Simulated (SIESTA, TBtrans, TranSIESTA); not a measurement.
# Green-function transport: Pd(111) with the stacking steps - - -, part 3 of 3

A study of how the conductance of Pd(111) with the stacking steps - - - changes with the level of theory. The current runs along the third cell vector; the first and last atoms are layers of the leads.

SIESTA 5.4.2, TranSIESTA 5.4.2 and TBtrans 5.4.2; PBE, numerical atomic orbitals (DZP), PseudoDojo norm-conserving files converted to PSML; other levels are named step by step (the session's first sound run).

So far, transmission at the Fermi level: step 4 (transmission at zero bias, case PBE, DZP) 0.862; step 6 (T(E) at 0 V, case basis DZ) 0.838; step 8 (T(E) at 0 V, case basis TZP, energy shift 0.002 Ry) 0.860. Also open channels of the lead: step 4 1.39; step 8 1.39.

In doubt: a PseudoDojo file used here is known to give poor structures and forces (steps 10, 11, 12), which bears on pressures, cells, forces and phonons.

## Step 10: Transmission at zero bias, case two zetas on s and p semicore shells

This step: PBE, numerical atomic orbitals (DZP), PseudoDojo norm-conserving files converted to PSML; open system by non-equilibrium Green functions (TBtrans 5.4.2).

The input, TBT.fdf:

```
TS.Voltage 0 eV
%block TBT.k
  18 0 0 0.0
  0 18 0 0.0
  0 0 1 0.0
%endblock TBT.k
%block TBT.Contour.line
  from -1.02 eV to 1.02 eV
  delta 0.04 eV
  method mid-rule
%endblock TBT.Contour.line
TBT.T.Bulk true
TBT.DOS.Gf true
TBT.T.Eig 0
TBT.Elecs.Eta 0.0001 eV
%include DEV.fdf
```

Command:

```sh
$ OMP_NUM_THREADS=1 mpirun -n 8 tbtrans TBT.fdf > semicore.tbt0.out
```

Log:

```text
[set-up: chosen lines alone; mixer, timer, moment and ruler lines and repeats of a warning are left out throughout]
                           *  WELCOME TO TBtrans  *
reinit: Reading from file TBT.fdf
reinit: System Label: DEV
tbt: Number of transport k-points = 164
tbt: Electronic temperature (reference)             =  300.0000 K
tbt: No applied bias
tbt:           >> Electrodes <<
tbt: >> Left
tbt:   Chemical shift                               =    0.000000 eV
tbt:   Electronic temperature                       =  300.000000 K
[...]
tbt:   Electronic temperature                       =  300.000000 K
tbt:   Electrode self-energy imaginary Eta          =  0.1000E-03 eV
ts:              >> TBtrans contour <<
 Left principal cell is perfect!
 Right principal cell is perfect!
Region (9): [A]-device
  [ 4 -- 12 ]
  [ 1 -- 3 ]
  [ 4 -- 6 ]
  [ 13 -- 15 ]
  [ 10 -- 12 ]
Region (4): [TRI] device region
tbt: [memory] sum of electrode and sparse: 6.700 MB
tbt: Estimated file size of DEV.TBT.nc: 11.113 MB
[...]
Currents (ensure entire Fermi function window):
Left -> Right, V [V] / I [A]:  0.00000     V /  0.00000     A
Left -> Right, V [V] / P [W]:  0.00000     V /  0.00000     W
```

It took 90 s on 8 MPI ranks of Arm Neoverse N1, shared host; peak memory 0.35 GiB.

One spin. Table of transmission by energy, zero at the Fermi level:

```tsv
energy (eV)	transmission
-1.000	1.31
-0.960	1.33
-0.880	1.35
-0.840	1.38
-0.800	1.44
-0.720	1.55
-0.680	1.57
-0.640	1.45
-0.560	1.47
-0.520	1.47
-0.440	1.50
-0.400	1.55
-0.360	1.51
-0.280	1.55
-0.240	1.51
-0.200	1.47
-0.120	1.27
-0.080	1.25
-0.040	1.04
0.000	0.887
0.040	0.681
0.080	0.615
0.120	0.567
0.200	0.454
0.240	0.450
0.280	0.457
0.360	0.458
0.400	0.467
0.440	0.466
0.520	0.475
0.560	0.489
0.640	0.498
0.680	0.500
0.720	0.502
0.800	0.509
0.840	0.513
0.880	0.519
0.960	0.537
1.000	0.544
```

The conductance is 0.880 G0, 1.8 % over that of the case PBE, DZP. By hand: Mott's formula S = −(π²k²T/3e) d ln T/dE has the factor 7.33 µV/K × eV at 300 K; T(−0.05 eV) = 1.091 and T(+0.05 eV) = 0.6644 give a slope of -4.96 per eV and S ≈ 36.4 µV/K, against 31.0 from the full integral. Per area that is a resistance of 9.9e-4 Ω µm², or 0.373 fΩ m² once the contact resistance of the lead's 1.416 channels (thermal mean) is taken off.

## Step 11: The junction at zero bias, case basis SZP

This step: PBE, numerical atomic orbitals (SZP), PseudoDojo norm-conserving files converted to PSML; open system by non-equilibrium Green functions (TranSIESTA 5.4.2).

Changed here: basis SZP. A smaller basis is cheaper as a rule and a larger one more complete; the conductance shows what that is worth. The electrode was run again at this level first.

The input, DEV.fdf:

```
SystemLabel DEV
NumberOfAtoms 15
NumberOfSpecies 1
%block ChemicalSpeciesLabel
  1 46 Pd
%endblock ChemicalSpeciesLabel
LatticeConstant 1.0 Ang
%block LatticeVectors
  2.786001 0.000000 0.000000
  1.393000 2.412747 0.000000
  0.000000 0.000000 34.121401
%endblock LatticeVectors
AtomicCoordinatesFormat Ang
%block AtomicCoordinatesAndAtomicSpecies
  0.000000 0.000000 1.137380 1
  1.393000 0.804249 3.412140 1
  2.786001 1.608498 5.686900 1
  0.000000 0.000000 7.961660 1
  1.393000 0.804249 10.236420 1
  2.786001 1.608498 12.511180 1
  1.393000 0.804249 14.785940 1
  0.000000 0.000000 17.060700 1
  2.786001 1.608498 19.335461 1
  0.000000 0.000000 21.610221 1
  1.393000 0.804249 23.884981 1
  2.786001 1.608498 26.159741 1
  0.000000 0.000000 28.434501 1
  1.393000 0.804249 30.709261 1
  2.786001 1.608498 32.984021 1
%endblock AtomicCoordinatesAndAtomicSpecies
XC.Functional GGA
XC.Authors PBE
PAO.BasisSize SZP
PAO.EnergyShift 0.01 Ry
PAO.SplitNorm 0.15
Mesh.Cutoff 300 Ry
ElectronicTemperature 300 K
Spin non-polarized
MaxSCFIterations 200
SCF.MustConverge true
SCF.DM.Tolerance 0.002
SCF.H.Tolerance 0.03 eV
TS.SCF.DM.Tolerance 0.0001
TS.SCF.H.Tolerance 2.205e-04 Ry
SCF.Mixer.Method Pulay
SCF.Mixer.Weight 0.05
SCF.Mixer.History 10
WriteMullikenPop 1
%block kgrid.MonkhorstPack
  10 0 0 0.0
  0 10 0 0.0
  0 0 2 0.0
%endblock kgrid.MonkhorstPack
%block TS.Elecs
  Left
  Right
%endblock TS.Elecs
%block TS.Elec.Left
  HS ELEC.TSHS
  DM-init bulk
  chemical-potential Left
  semi-inf-direction -A3
  electrode-position 1
  bulk true
  Eta 0.0001 eV
  Out-of-core true
  tbt.Out-of-core false
%endblock TS.Elec.Left
%block TS.Elec.Right
  HS ELEC.TSHS
  DM-init bulk
  chemical-potential Right
  semi-inf-direction +A3
  electrode-position end -1
  bulk true
  Eta 0.0001 eV
  Out-of-core true
  tbt.Out-of-core false
%endblock TS.Elec.Right
%block TS.ChemPots
  Left
  Right
%endblock TS.ChemPots
%block TS.ChemPot.Left
  mu V/2
  contour.eq
    begin
      C-Left
      T-Left
    end
%endblock TS.ChemPot.Left
%block TS.Contour.C-Left
  part circle
  from -110.0 eV + V/2 to -10 kT + V/2
  points 40
  method g-legendre
%endblock TS.Contour.C-Left
%block TS.Contour.T-Left
  part tail
  from prev to inf
  points 10
  method g-fermi
%endblock TS.Contour.T-Left
%block TS.ChemPot.Right
  mu -V/2
  contour.eq
    begin
      C-Right
      T-Right
    end
%endblock TS.ChemPot.Right
%block TS.Contour.C-Right
  part circle
  from -110.0 eV - V/2 to -10 kT - V/2
  points 40
  method g-legendre
%endblock TS.Contour.C-Right
%block TS.Contour.T-Right
  part tail
  from prev to inf
  points 10
  method g-fermi
%endblock TS.Contour.T-Right
TS.Elecs.Neglect.Principal true
TS.Contours.Eq.Pole 2.5 eV
%block TS.Contours.nEq
  neq
%endblock TS.Contours.nEq
%block TS.Contour.nEq.neq
  part line
  from -|V|/2 - 5 kT to |V|/2 + 5 kT
  delta 0.02 eV
  method mid-rule
%endblock TS.Contour.nEq.neq
Diag.ParallelOverK true
SaveElectrostaticPotential true
DM.UseSaveDM true
SolutionMethod transiesta
TS.Voltage 0 eV
TS.SCF.dQ.Converge false
TS.Contours.nEq.Eta 0.005 eV
```

Command:

```sh
$ OMP_NUM_THREADS=1 mpirun -n 8 siesta DEV.fdf > szp.scf0.out
```

Log:

```text
[...]
initatomlists: Number of atoms, orbitals, and projectors:     15   195   270
siesta: k-grid: Number of k-points = 116
ts: Voltage                                         =    0.0000 Volts
Attempting to read DM, EDM from TSDE file... Failed...
Attempting to read DM from file... Failed...
InitMesh: MESH = 30 x 30 x 360 = 324000
[...]
iscf     Eharris(eV)        E_KS(eV)     FreeEng(eV)     dDmax    Ef(eV) dHmax(eV)
[...]
ts-scf:   12   -62842.053988   -62842.039573   -62842.039573  0.000081 -6.391449  0.021898
[...]
ts-scf:   14   -62842.036029   -62842.036900   -62842.036900  0.000018 -6.391449  0.003417
ts-q:   161.736    53.737     0.264    53.737     0.264  0.192E-03
ts-scf:   15   -62842.034419   -62842.035687   -62842.035687  0.000023 -6.391449  0.001533
[...]
SCF Convergence by DM+H criterion
max |DM_out - DM_in|         :     0.0000230943
max |H_out - H_in|      (eV) :     0.0015325580
     Q(TS) - Q(dev)          :     0.0001917768
SCF cycle converged after 15 iterations
Total charge                  [Q]  :    270.00019
Excess charge                [dQ]  :  1.91777E-04
siesta:         Total =  -55283.054554
siesta:         Fermi =      -6.391449
Job completed
```

Elapsed: 1.7 min, on 8 MPI ranks; peak memory 1.5 GiB.

The open region is not held to a fixed charge; it ends 1.9e-4 electron over neutrality, which is small.

## Step 12: T(E) at 0 V, case basis SZP

This step: PBE, numerical atomic orbitals (SZP), PseudoDojo norm-conserving files converted to PSML; open system by non-equilibrium Green functions (TBtrans 5.4.2).

TBT.fdf is that of step 10.

Command:

```sh
$ OMP_NUM_THREADS=1 mpirun -n 8 tbtrans TBT.fdf > szp.tbt0.out
```

Log:

```text
[set-up: chosen lines alone; mixer, timer, moment and ruler lines and repeats of a warning are left out throughout]
                           *  WELCOME TO TBtrans  *
reinit: Reading from file TBT.fdf
reinit: System Label: DEV
tbt: Number of transport k-points = 164
tbt: Electronic temperature (reference)             =  300.0000 K
tbt: No applied bias
tbt:           >> Electrodes <<
tbt: >> Left
tbt:   Chemical shift                               =    0.000000 eV
tbt:   Electronic temperature                       =  300.000000 K
[...]
tbt:   Electronic temperature                       =  300.000000 K
tbt:   Electrode self-energy imaginary Eta          =  0.1000E-03 eV
ts:              >> TBtrans contour <<
 Left principal cell is perfect!
 Right principal cell is perfect!
Region (9): [A]-device
  [ 4 -- 12 ]
  [ 1 -- 3 ]
  [ 4 -- 6 ]
  [ 13 -- 15 ]
  [ 10 -- 12 ]
Region (4): [TRI] device region
tbt: [memory] sum of electrode and sparse: 3.508 MB
tbt: Estimated file size of DEV.TBT.nc: 6.327 MB
[...]
Currents (ensure entire Fermi function window):
Left -> Right, V [V] / I [A]:  0.00000     V /  0.00000     A
Left -> Right, V [V] / P [W]:  0.00000     V /  0.00000     W
```

Elapsed: 23 s, on 8 MPI ranks; peak memory 0.31 GiB.

One spin. The transmission by energy, zero at the Fermi level:

```tsv
energy (eV)	transmission
-1.000	1.39
-0.960	1.36
-0.880	1.39
-0.840	1.39
-0.800	1.39
-0.720	1.53
-0.680	1.64
-0.640	1.59
-0.560	1.50
-0.520	1.51
-0.440	1.53
-0.400	1.53
-0.360	1.55
-0.280	1.48
-0.240	1.46
-0.200	1.43
-0.120	1.24
-0.080	1.20
-0.040	1.02
0.000	0.833
0.040	0.622
0.080	0.624
0.120	0.510
0.200	0.411
0.240	0.407
0.280	0.414
0.360	0.429
0.400	0.444
0.440	0.455
0.520	0.472
0.560	0.494
0.640	0.499
0.680	0.499
0.720	0.501
0.800	0.504
0.840	0.505
0.880	0.505
0.960	0.507
1.000	0.507
```

The conductance is 0.838 G0, 3.0 % under that of the case PBE, DZP. Per area that is a resistance of 0.00103 Ω µm², or 0.394 fΩ m² once the contact resistance of the lead's 1.354 channels (thermal mean) is taken off.

## Step 13: The ladder of levels

This step: transmission of one junction over levels of basis, functional and code, with cost (SIESTA post-processed).

The levels are set side by side. They share one geometry, unless a row names other leads, so they differ by the settings that each row names.

Times from shared hosts. All levels:

```tsv
level	program	T at E_F, sum over listed spins	conductance (G0)	r.m.s. of T(E) from the first row	core-minutes, all zero-bias steps
PBE, DZP	TBtrans	0.8623	0.8649	0	40.51
basis DZ	TBtrans	0.8383	0.8486	0.07476	19.78
basis TZP, energy shift 0.002 Ry	TBtrans	0.8599	0.863	0.01631	276.4
two zetas on s and p semicore shells	TBtrans	0.8869	0.8804	0.01365	57.35
basis SZP	TBtrans	0.8333	0.8385	0.03021	17.96
```

1e-10 stands for smaller values and for energies where a level's lead has no channel. Table of transmission by energy, zero at the Fermi level:

```tsv
energy (eV)	PBE, DZP	basis DZ	basis TZP, energy shift 0.002 Ry	two zetas on s and p semicore shells	basis SZP
-1.000	1.33	1.47	1.33	1.31	1.39
-0.920	1.36	1.51	1.34	1.33	1.36
-0.800	1.44	1.56	1.39	1.44	1.39
-0.720	1.57	1.70	1.55	1.55	1.53
-0.680	1.58	1.69	1.60	1.57	1.64
-0.600	1.54	1.68	1.55	1.53	1.52
-0.520	1.48	1.58	1.48	1.47	1.51
-0.400	1.54	1.62	1.52	1.55	1.53
-0.320	1.45	1.57	1.44	1.49	1.46
-0.200	1.46	1.55	1.45	1.47	1.43
-0.120	1.25	1.22	1.20	1.27	1.24
0.000	0.862	0.838	0.860	0.887	0.833
0.120	0.556	0.544	0.549	0.567	0.510
0.200	0.445	0.431	0.442	0.454	0.411
0.320	0.458	0.455	0.457	0.458	0.421
0.400	0.463	0.471	0.463	0.467	0.444
0.480	0.485	0.494	0.481	0.474	0.465
0.600	0.492	0.502	0.493	0.495	0.497
0.720	0.501	0.504	0.501	0.502	0.501
0.800	0.505	0.505	0.505	0.509	0.504
0.880	0.513	0.508	0.512	0.519	0.505
1.000	0.534	0.518	0.534	0.544	0.507
```

## Step 14: Results

| Property | Result |
| --- | --- |
| conductance, PBE, DZP | 0.865 G₀ |
| conductance, basis DZ | 0.849 G₀ |
| conductance, basis TZP, energy shift 0.002 Ry | 0.863 G₀ |
| conductance, two zetas on s and p semicore shells | 0.880 G₀ |
| conductance, basis SZP | 0.838 G₀ |

What this shows: The conductance is 0.865 G0 by PBE, DZP and spans 0.838 (basis SZP) to 0.880 G0 (two zetas on s and p semicore shells) over the 5 levels of the ladder counted here; side tests aren't counted. So the choice hardly matters here. In the case PBE, DZP the junction passes 63 % of what the lead's channels allow. Among rungs that give a conductance the cost spans 18 to 276 core-minutes on shared hosts, where costs within about 30 % count as alike and the number of cycles enters too; among the ladder's rungs the cheapest within 10 % of the conductance by PBE, DZP is basis SZP or basis DZ, a match at the Fermi level that need not hold over the whole curve. The geometry stands as built, unrelaxed. In the case basis SZP T(E) doesn't run one way near the Fermi level; it lies from 0.62 to 1.2 within 0.08 eV. The transverse mesh and the energy step were not refined, so the conductance is not shown to be converged. TranSIESTA warns that the electrodes have fewer than the 20 k-points along the current that it recommends. Of the session's 19 records, 7 are not shown: repeated electrode runs and relaxations, cycles of the same form as earlier ones, some side tests of settings, or summaries that rest on unsound runs.

[Logs are printed without paths, hosts, clocks, repeated set-up lines and the standing remarks that a program may print on its own settings, such as how far it seeks lower states.]

[Hosts, paths, dates, database ids (printed as entryN), source tags and the programs' standing remarks are cut or masked in the printed files.]

[The hand estimate by Mott's formula is printed only where it lies within 25 % of the full integral.]
